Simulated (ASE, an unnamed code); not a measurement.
# Antifluorite-type Na2S, size series (336 atoms): a short ab initio trajectory

Aim: follow antifluorite-type Na2S, size series (336 atoms) for a short time with forces from DFT, then look at structure and electrons in the last frame.

Main program and level: unnamed code; Kohn-Sham DFT, PBEsol, PAW (set soft_2), plane waves.

## 1. Starting point

The cell holds 336 atoms: 112 S and 224 Na. Its edges and angles: a = 13.080 Å, b = 13.080 Å, c = 45.780 Å, α = 90.0°, β = 90.0°, γ = 90.0°. It derives from Na2S (fluorite-type), repeated 2×2×7. Antifluorite-type Na2S (a = 6.54 Å), 2 x 2 x 7 conventional cells; every coordinate displaced by a Gaussian of 0.03 Å.

Before any run, some limits are plain. Only the Γ point is sampled, in a cell whose shortest periodic width is 13 Å.

## 2. Dynamics started at 400 K

Without a thermostat the total energy must stay constant, which tests forces and time step. The time step is 2.0 fs.

Input file input.yaml:

```yaml
crystal:
  lattice:
    - [13.08, 0.0, 0.0]
    - [0.0, 13.08, 0.0]
    - [0.0, 0.0, 45.78]
  atoms:
    - { symbol: S, position: [0.00351, 0.00317, 0.99938] }
    - { symbol: Na, position: [0.12425, 0.12701, 0.03546] }
    - { symbol: Na, position: [0.37367, 0.3742, 0.10674] }
    - { symbol: S, position: [0.00116, 0.25339, 0.07145] }
    - { symbol: Na, position: [0.12636, 0.37021, 0.1076] }
    - { symbol: Na, position: [0.3769, 0.12525, 0.03581] }
    - { symbol: S, position: [0.25504, 0.99919, 0.07175] }
    - { symbol: Na, position: [0.3777, 0.12219, 0.10675] }
    - { symbol: Na, position: [0.12238, 0.37448, 0.03547] }
    - { symbol: S, position: [0.25219, 0.254, 0.00011] }
    - { symbol: Na, position: [0.37557, 0.37577, 0.03634] }
    - { symbol: Na, position: [0.12228, 0.12811, 0.10765] }
    - { symbol: S, position: [0.99884, 0.00173, 0.14195] }
    - { symbol: Na, position: [0.12418, 0.12691, 0.17823] }
    - { symbol: Na, position: [0.37613, 0.3764, 0.2493] }
    - { symbol: S, position: [0.99932, 0.25362, 0.21347] }
    - { symbol: Na, position: [0.12475, 0.37659, 0.24965] }
    - { symbol: Na, position: [0.37628, 0.12955, 0.17875] }
    - { symbol: S, position: [0.25024, 0.99854, 0.21417] }
    - { symbol: Na, position: [0.37606, 0.12019, 0.24981] }
    - { symbol: Na, position: [0.12438, 0.37326, 0.17697] }
    - { symbol: S, position: [0.25272, 0.25262, 0.14262] }
    - { symbol: Na, position: [0.37557, 0.37558, 0.17909] }
    - { symbol: Na, position: [0.12508, 0.12589, 0.25006] }
    - { symbol: S, position: [0.99813, 0.99801, 0.28578] }
    - { symbol: Na, position: [0.12137, 0.12591, 0.32185] }
    - { symbol: Na, position: [0.3756, 0.37467, 0.39242] }
    - { symbol: S, position: [0.99645, 0.25293, 0.35766] }
    - { symbol: Na, position: [0.1221, 0.3698, 0.3934] }
    - { symbol: Na, position: [0.37591, 0.12786, 0.32116] }
    - { symbol: S, position: [0.25034, 0.99893, 0.35644] }
    - { symbol: Na, position: [0.3725, 0.12375, 0.39337] }
    [... 298 atom lines left out ...]
    - { symbol: S, position: [0.75208, 0.50027, 0.92867] }
    - { symbol: Na, position: [0.87131, 0.62142, 0.96381] }
    - { symbol: Na, position: [0.62485, 0.87428, 0.8923] }
    - { symbol: S, position: [0.75284, 0.7501, 0.85747] }
    - { symbol: Na, position: [0.87812, 0.8763, 0.89315] }
    - { symbol: Na, position: [0.62322, 0.6223, 0.96394] }
kpoints:
  mp_grid: { grid: [1, 1, 1] }
hamiltonian:
  xc: pbesol
scf:
  occupations: { method: gaussian, width: 0.05 }
output:
  forces: true
md:
  timestep: 2.0
  n_steps: 122
  ensemble: nve
  temperature: 400
  initial_velocities: maxwell_boltzmann
  seed: 758
```

Command:

```console
$ dft run input.yaml --threads 32 --pin off --max-ram 143360MiB --backend cuda --events-out ev --progress --plain --runs-dir out
```

Numbers of over 12 decimals in the logs are rounded to 6 here.

The log of the run:

```text
Warning: md: disabling space-group detection — thermal motion breaks the input geometry's symmetry, so no spatial operation reduces the k-mesh or symmetrises the density; time reversal is kept, so that k and −k are solved as one point where they differ and the mesh holds both, and exact exchange and, on two spinor components, a DFT+U term hold to it where the run has them: [...]
Engine: dft, aarch64-unknown-linux-gnu
Pseudopotentials: kind: paw
Pseudopotential: S, paw, valence charge 6, recommended cutoff 420 eV (normal), S.paw
Pseudopotential: Na, paw, valence charge 9, recommended cutoff 420 eV (normal), Na.paw
[... 3 lines on functional and potentials left out ...]
device memory: the entry about to start is reckoned to put 26.0 GiB on a device that reports 182.5 GiB free
GPU FFT provider: cuFFT
GPU libraries: cuBLAS 13.8.1, cuFFT 12.4.0, cuSOLVER 12.3.2
GPU matrix products: emulated (plane waves: as basis.precision tells), large ones in fixed point in workspaces of 1.00 GiB
Crystal: 336 atoms, lattice volume = 7832.335 Å³
Basis set: ecut = 420 eV, 152961 PW (Γ), exchange–correlation on 180×180×640 points (8 copies of the dense FFT grid, shifted against one another)
Bands: 1680, of which v1, the nominal top of the filled ones, is band 1344 counted from 1 (1343 counted from 0)
Symmetry: 1 space group operations
k-points: 1
[... 7 lines on functional and potentials left out ...]
Initial density: superposition of atomic densities (neutral atoms: chi_scale 0, normalization atom), corrected by the library's trained network
Initial wavefunctions: pseudopotential atomic-orbital guess
GPU buffer pool allocated for 2592000 grid points (all kernels)
GPU transforms: local potential and band sums: pruned to the plane-wave sphere, on 90×90×320
Functional: x = pbesol(κ = 0.804, μ = 0.123457), c = pbesol(β = 0.046)
SCF iter   1: F=—  HF=-430061.787960 eV  |F-HF|=—  |Δ(HF+E_count)|=         —  Δρ=3.85e-3  dr2=1.98e0  ethr=1.77e-3  ⟨swp⟩=5.0  Hψ=5523  notcnv=0  defer=295
preconditioner: auto → Resta (q_TF=auto, 2.283 Å⁻¹)  ε∞=3.0  [insulator: Δε(μ)=2.261 eV  Ē_g=8.899 eV  σ=0.050 eV  W_gap=1.00  n_scr=1572 (ndim 8)  ℏωp=12.6 eV  f_vac=0.118  D(μ)=0.00/eV (n_scr^D=0)  ε∞_Penn≈3.0]
SCF iter   2: F=—  HF=-430061.021055 eV  |F-HF|=—  |Δ(HF+E_count)|=   7.67e-1  Δρ=1.21e-3  dr2=1.90e-1  ethr=7.36e-5  ⟨swp⟩=2.0  Hψ=2201  notcnv=0  defer=299
SCF iter   3: F=—  HF=-430060.994797 eV  |F-HF|=—  |Δ(HF+E_count)|=   2.63e-2  Δρ=3.90e-4  dr2=1.59e-2  ethr=7.07e-6  ⟨swp⟩=3.0  Hψ=2693  notcnv=0  defer=299
SCF iter   4: F=—  HF=-430061.008936 eV  |F-HF|=—  |Δ(HF+E_count)|=   1.41e-2  Δρ=1.65e-4  dr2=1.47e-3  ethr=5.93e-7  ⟨swp⟩=3.0  Hψ=2693  notcnv=0  defer=299
SCF iter   5: F=—  HF=-430060.991749 eV  |F-HF|=—  |Δ(HF+E_count)|=   1.72e-2  Δρ=4.21e-5  dr2=1.78e-4  ethr=5.47e-8  ⟨swp⟩=2.0  Hψ=2552  notcnv=0  defer=299
SCF iter   6: F=—  HF=-430061.004162 eV  |F-HF|=—  |Δ(HF+E_count)|=   1.24e-2  Δρ=1.78e-5  dr2=1.36e-5  ethr=6.61e-9  ⟨swp⟩=2.0  Hψ=2469  notcnv=0  defer=299
SCF iter   7: F=—  HF=-430061.004350 eV  |F-HF|=—  |Δ(HF+E_count)|=   1.88e-4  Δρ=2.36e-6  dr2=4.88e-7  ethr=5.08e-10  ⟨swp⟩=2.0  Hψ=2693  notcnv=0  defer=299
SCF iter   8: F=—  HF=-430061.004350 eV  |F-HF|=—  |Δ(HF+E_count)|=   4.28e-7  Δρ=1.03e-6  dr2=1.27e-7  ethr=3.72e-12  ⟨swp⟩=3.0  Hψ=4372  notcnv=0
SCF iter   9: F=-430061.004350 eV  HF=-430061.004350 eV  |F-HF|=9.90e-10  |Δ(HF+E_count)|=   1.38e-8  Δρ=1.11e-7  dr2=1.01e-9  ethr=3.72e-12  ⟨swp⟩=3.0  Hψ=3476  notcnv=0
SCF 1 converged in 9 iterations: F = -430061.004350 eV  dr2 = 1.01e-9
  greatest PAW one-centre occupation: 0.999 electrons in one spin orbital (limit 2), on the Na atom at site 305 (counted from 0), in its partial waves of l = 0
md step     0: t =     0.00 fs  T =   400.0 K  F+E_penalty+E_count = -430061.00435034 eV  E_kin = 17.320840 eV  conserved = -430043.68351048 eV  (9 SCF iters)
[... from here on, the SCF cycles and remarks between the steps are left out ...]
md step     1: t =     2.00 fs  T =   399.1 K  F+E_penalty+E_count = -430060.96539063 eV  E_kin = 17.281871 eV  conserved = -430043.68352006 eV  (7 SCF iters)
md step     3: t =     6.00 fs  T =   388.0 K  F+E_penalty+E_count = -430060.48625490 eV  E_kin = 16.803206 eV  conserved = -430043.68304863 eV  (7 SCF iters)
md step     6: t =    12.00 fs  T =   350.2 K  F+E_penalty+E_count = -430058.84751872 eV  E_kin = 15.166400 eV  conserved = -430043.68111858 eV  (2 SCF iters)
md step     9: t =    18.00 fs  T =   293.3 K  F+E_penalty+E_count = -430056.37875974 eV  E_kin = 12.700859 eV  conserved = -430043.67790087 eV  (3 SCF iters)
md step    12: t =    24.00 fs  T =   228.1 K  F+E_penalty+E_count = -430053.55270158 eV  E_kin = 9.878752 eV  conserved = -430043.67394975 eV  (3 SCF iters)
md step    15: t =    30.00 fs  T =   167.8 K  F+E_penalty+E_count = -430050.93692559 eV  E_kin = 7.266594 eV  conserved = -430043.67033179 eV  (2 SCF iters)
md step    18: t =    36.00 fs  T =   124.1 K  F+E_penalty+E_count = -430049.04391094 eV  E_kin = 5.375647 eV  conserved = -430043.66826392 eV  (3 SCF iters)
md step    21: t =    42.00 fs  T =   103.8 K  F+E_penalty+E_count = -430048.16492860 eV  E_kin = 4.496506 eV  conserved = -430043.66842288 eV  (3 SCF iters)
md step    24: t =    48.00 fs  T =   106.5 K  F+E_penalty+E_count = -430048.28172099 eV  E_kin = 4.611294 eV  conserved = -430043.67042695 eV  (2 SCF iters)
md step    27: t =    54.00 fs  T =   125.7 K  F+E_penalty+E_count = -430049.11687419 eV  E_kin = 5.443711 eV  conserved = -430043.67316355 eV  (3 SCF iters)
md step    30: t =    60.00 fs  T =   152.6 K  F+E_penalty+E_count = -430050.28229003 eV  E_kin = 6.606726 eV  conserved = -430043.67556427 eV  (6 SCF iters)
md step    33: t =    66.00 fs  T =   179.0 K  F+E_penalty+E_count = -430051.42725915 eV  E_kin = 7.750194 eV  conserved = -430043.67706503 eV  (3 SCF iters)
md step    36: t =    72.00 fs  T =   199.6 K  F+E_penalty+E_count = -430052.32213444 eV  E_kin = 8.644535 eV  conserved = -430043.67759953 eV  (2 SCF iters)
md step    39: t =    78.00 fs  T =   212.4 K  F+E_penalty+E_count = -430052.87494242 eV  E_kin = 9.197574 eV  conserved = -430043.67736849 eV  (3 SCF iters)
md step    42: t =    84.00 fs  T =   217.8 K  F+E_penalty+E_count = -430053.10719700 eV  E_kin = 9.430531 eV  conserved = -430043.67666608 eV  (2 SCF iters)
md step    45: t =    90.00 fs  T =   217.9 K  F+E_penalty+E_count = -430053.11258959 eV  E_kin = 9.436788 eV  conserved = -430043.67580194 eV  (3 SCF iters)
md step    48: t =    96.00 fs  T =   215.6 K  F+E_penalty+E_count = -430053.01157168 eV  E_kin = 9.336492 eV  conserved = -430043.67507961 eV  (2 SCF iters)
md step    51: t =   102.00 fs  T =   213.3 K  F+E_penalty+E_count = -430052.90990328 eV  E_kin = 9.235230 eV  conserved = -430043.67467324 eV  (3 SCF iters)
md step    54: t =   108.00 fs  T =   212.3 K  F+E_penalty+E_count = -430052.86933620 eV  E_kin = 9.194678 eV  conserved = -430043.67465862 eV  (2 SCF iters)
md step    57: t =   114.00 fs  T =   213.0 K  F+E_penalty+E_count = -430052.89814500 eV  E_kin = 9.223204 eV  conserved = -430043.67494095 eV  (3 SCF iters)
md step    60: t =   120.00 fs  T =   214.5 K  F+E_penalty+E_count = -430052.96418621 eV  E_kin = 9.288891 eV  conserved = -430043.67529502 eV  (6 SCF iters)
md step    63: t =   126.00 fs  T =   215.9 K  F+E_penalty+E_count = -430053.02279162 eV  E_kin = 9.347261 eV  conserved = -430043.67553083 eV  (3 SCF iters)
md step    66: t =   132.00 fs  T =   216.3 K  F+E_penalty+E_count = -430053.04319782 eV  E_kin = 9.367631 eV  conserved = -430043.67556669 eV  (2 SCF iters)
[...]
md step   105: t =   210.00 fs  T =   221.1 K  F+E_penalty+E_count = -430053.24759938 eV  E_kin = 9.572795 eV  conserved = -430043.67480453 eV  (3 SCF iters)
md step   108: t =   216.00 fs  T =   216.7 K  F+E_penalty+E_count = -430053.06001910 eV  E_kin = 9.385469 eV  conserved = -430043.67455044 eV  (2 SCF iters)
md step   111: t =   222.00 fs  T =   214.8 K  F+E_penalty+E_count = -430052.97545813 eV  E_kin = 9.300778 eV  conserved = -430043.67468001 eV  (3 SCF iters)
md step   114: t =   228.00 fs  T =   214.7 K  F+E_penalty+E_count = -430052.97340626 eV  E_kin = 9.298258 eV  conserved = -430043.67514871 eV  (2 SCF iters)
md step   117: t =   234.00 fs  T =   215.0 K  F+E_penalty+E_count = -430052.98685140 eV  E_kin = 9.311128 eV  conserved = -430043.67572349 eV  (3 SCF iters)
md step   120: t =   240.00 fs  T =   213.8 K  F+E_penalty+E_count = -430052.93546073 eV  E_kin = 9.259373 eV  conserved = -430043.67608770 eV  (6 SCF iters)
md step   121: t =   242.00 fs  T =   212.9 K  F+E_penalty+E_count = -430052.89345551 eV  E_kin = 9.217333 eV  conserved = -430043.67612244 eV  (3 SCF iters)
md step   122: t =   244.00 fs  T =   211.6 K  F+E_penalty+E_count = -430052.83730360 eV  E_kin = 9.161192 eV  conserved = -430043.67611110 eV  (6 SCF iters)
SCF converged after 6 iterations
Free energy (F): -430052.837304 eV
Harris-Foulkes:  -430052.837304 eV  (|F-HF|=5.48e-8)
Internal energy: -430052.837304 eV  (E = F + TS)
E sigma→0 (E₀):  -430052.837304 eV
Fermi energy:    3.192668 eV
--- Per-component energies (eV) ---
  E_band       = -49443.572941
  E_kinetic    = 39116.531593
  E_local      = -316930.439357  (includes V_loc(G=0)·N_el)
  E_nonlocal   = 29166.864902
  E_hartree    = 114751.963004
  E_xc         = -19466.613114
  E_vxc        = -21041.625334  (∫ρ·V_xc dr)
  E_paw        = -122186.246935  (= ΣΔE_a)
  E_vpaw       = -9258.832016  (= ΣTr[D̂ρ^β])
  E_aug_tail   = -0.005224  (compensation charges beyond the density's cutoff)
  E_ewald      = -154524.081898
  E_core_change = 19.189726  (= ΣΔE_core)
  E_smearing   = -0.000000  (= −TS)
  E_closure    = -0.000000  (closes the sum)
  Σ components = -430052.837304   (vs F -430052.837304, Δ=0.00e0)
--- Forces (eV/Å), atoms counted from 1 ---
[... 336 lines of forces left out ...]
  max |Σ_I F_I| component: 1.77e-5 eV/Å
--- MD trajectory: 122 steps, t = 0.0 → 244.0 fs ---
  final state: T = 211.6 K   F+E_penalty+E_count = -430052.83730360 eV   E_kin = 9.161192 eV
  conserved energy: peak-to-peak 1.545e-2 eV (4.599e-5 eV/atom) over 244.0 fs
```

Elapsed: 3.1 min, on 1 × NVIDIA GB200 with 32 threads of Arm Neoverse V2, shared host; peak memory 2.3 GiB; 9.6 min of CPU time.

That memory is the host's; the program planned up to 26 GiB on the GPU. Forces of this run were stored rounded, and per-atom blocks of the log weren't kept.

The program notes that it switched symmetry off.

Rows from the run:

| time (fs) | T (K) | potential (meV/atom) | conserved (meV/atom) |
| --- | --- | --- | --- |
| 0.0 | 400 | 0.0 | 0.00 |
| 18.0 | 293 | 13.8 | 0.02 |
| 30.0 | 168 | 30.0 | 0.04 |
| 48.0 | 106 | 37.9 | 0.04 |
| 66.0 | 179 | 28.5 | 0.02 |
| 84.0 | 218 | 23.5 | 0.02 |
| 96.0 | 216 | 23.8 | 0.03 |
| 114.0 | 213 | 24.1 | 0.03 |
| 132.0 | 216 | 23.7 | 0.02 |
| 150.0 | 214 | 24.0 | 0.03 |
| 162.0 | 218 | 23.5 | 0.03 |
| 180.0 | 234 | 21.4 | 0.02 |
| 198.0 | 233 | 21.6 | 0.02 |
| 216.0 | 217 | 23.6 | 0.03 |
| 228.0 | 215 | 23.9 | 0.02 |
| 244.0 | 212 | 24.3 | 0.02 |

The mean square displacement by time lag:

| time lag (fs) | Na (Å²) | S (Å²) |
| --- | --- | --- |
| 2.0 | 9.4e-5 | 6.6e-5 |
| 6.0 | 8.4e-4 | 5.9e-4 |
| 12.0 | 0.00330 | 0.00230 |
| 16.0 | 0.00577 | 0.00401 |
| 26.0 | 0.0144 | 0.00993 |
| 32.0 | 0.0210 | 0.0144 |
| 36.0 | 0.0258 | 0.0175 |
| 42.0 | 0.0335 | 0.0226 |
| 46.0 | 0.0388 | 0.0260 |
| 52.0 | 0.0469 | 0.0311 |
| 56.0 | 0.0522 | 0.0344 |
| 66.0 | 0.0651 | 0.0420 |
| 72.0 | 0.0722 | 0.0460 |
| 76.0 | 0.0765 | 0.0482 |
| 82.0 | 0.0823 | 0.0510 |
| 86.0 | 0.0857 | 0.0525 |
| 92.0 | 0.0900 | 0.0541 |
| 96.0 | 0.0923 | 0.0547 |
| 106.0 | 0.0960 | 0.0551 |
| 112.0 | 0.0970 | 0.0545 |
| 116.0 | 0.0971 | 0.0539 |
| 122.0 | 0.0967 | 0.0526 |

Over the second half of 244 fs the temperature averages 221 K with swings of 8 K r.m.s. The conserved energy stays within 0.046 meV/atom, peak to peak. The mean temperature of 221 K lies well off the 400 K of the input: without a thermostat, part of the starting kinetic energy flows into potential energy (about half from a start near a minimum). The run spans 0.24 ps, too short for its means to be equilibrium values.

## 3. Local order late in the run

The g(r) is a mean over the second half; what follows it is taken at the last frame.

Density 1.85 g/cm³, 23.31 Å³ an atom.

Mean of 14 frames. g(r), total and by pair (bins of 0.2 Å):

| r (Å) | total | Na-Na | Na-S | S-S |
| --- | --- | --- | --- | --- |
| 2.50 | 0.07 | 0.00 | 0.15 | 0.00 |
| 2.70 | 2.48 | 0.00 | 5.58 | 0.00 |
| 2.90 | 3.26 | 0.11 | 7.23 | 0.00 |
| 3.10 | 1.39 | 2.21 | 0.91 | 0.00 |
| 3.30 | 1.97 | 4.40 | 0.03 | 0.00 |
| 3.50 | 0.46 | 1.03 | 0.00 | 0.00 |
| 3.70 | 0.02 | 0.05 | 0.00 | 0.00 |
| 3.90 | 0.00 | 0.00 | 0.00 | 0.00 |
| 4.10 | 0.01 | 0.01 | 0.00 | 0.00 |
| 4.30 | 0.23 | 0.46 | 0.00 | 0.25 |
| 4.50 | 2.02 | 2.98 | 0.00 | 6.24 |
| 4.70 | 2.51 | 3.54 | 0.00 | 8.40 |
| 4.90 | 0.42 | 0.77 | 0.01 | 0.70 |
| 5.10 | 0.26 | 0.04 | 0.55 | 0.00 |
| 5.30 | 2.01 | 0.13 | 4.40 | 0.00 |
| 5.50 | 2.92 | 1.07 | 5.50 | 0.00 |
| 5.70 | 1.13 | 1.66 | 0.89 | 0.00 |
| 5.90 | 0.27 | 0.57 | 0.02 | 0.00 |
| 6.10 | 0.02 | 0.05 | 0.00 | 0.01 |
| 6.30 | 0.18 | 0.29 | 0.00 | 0.42 |
| 6.50 | 0.72 | 1.04 | 0.00 | 2.35 |
| 6.70 | 0.39 | 0.57 | 0.04 | 1.06 |
| 6.90 | 0.57 | 0.17 | 1.10 | 0.06 |
| 7.10 | 2.19 | 1.35 | 3.58 | 0.00 |
| 7.30 | 2.14 | 3.08 | 1.73 | 0.00 |
| 7.50 | 0.74 | 1.54 | 0.12 | 0.00 |
| 7.70 | 0.30 | 0.58 | 0.00 | 0.39 |
| 7.90 | 1.42 | 2.08 | 0.00 | 4.47 |

Bonds by pair of elements; cutoffs follow the first minimum of g(r), held within bounds set by covalent radii, and pairs that aren't listed don't count as bonded:

| pair A-B | cutoff (Å) | bonds | mean length (Å) | spread (Å) | shortest (Å) | B about A | A about B |
| --- | --- | --- | --- | --- | --- | --- | --- |
| Na-S | 3.52 | 896 | 2.84 | 0.112 | 2.56 | 4 | 8 |

How many atoms have how many bonded neighbours:

| element | mean | 4 | 8 |
| --- | --- | --- | --- |
| Na | 4 | 224 | 0 |
| S | 8 | 0 | 112 |

Bond angles (no mean is given where the spread exceeds 20°):

| angle | count | mean (°) | spread (°) |
| --- | --- | --- | --- |
| Na-S-Na | 3136 | - | - |
| S-Na-S | 1344 | 109 | 4.1 |

For some of the pairs, g(r) has its first main peak near 3.27 Å (Na-Na), 2.82 Å (Na-S) and 4.63 Å (S-S). Counting bonds as in the table, all Na atoms have 4 and all S atoms have 8 bonded neighbours.

[end of part 1 of 2]

[Logs are printed without paths, hosts, clocks, repeated set-up lines and the standing remarks that a program may print on its own settings, such as how far it seeks lower states.]

[Hosts, paths, dates, database ids (printed as entryN), source tags and the programs' standing remarks are cut or masked in the printed files.]
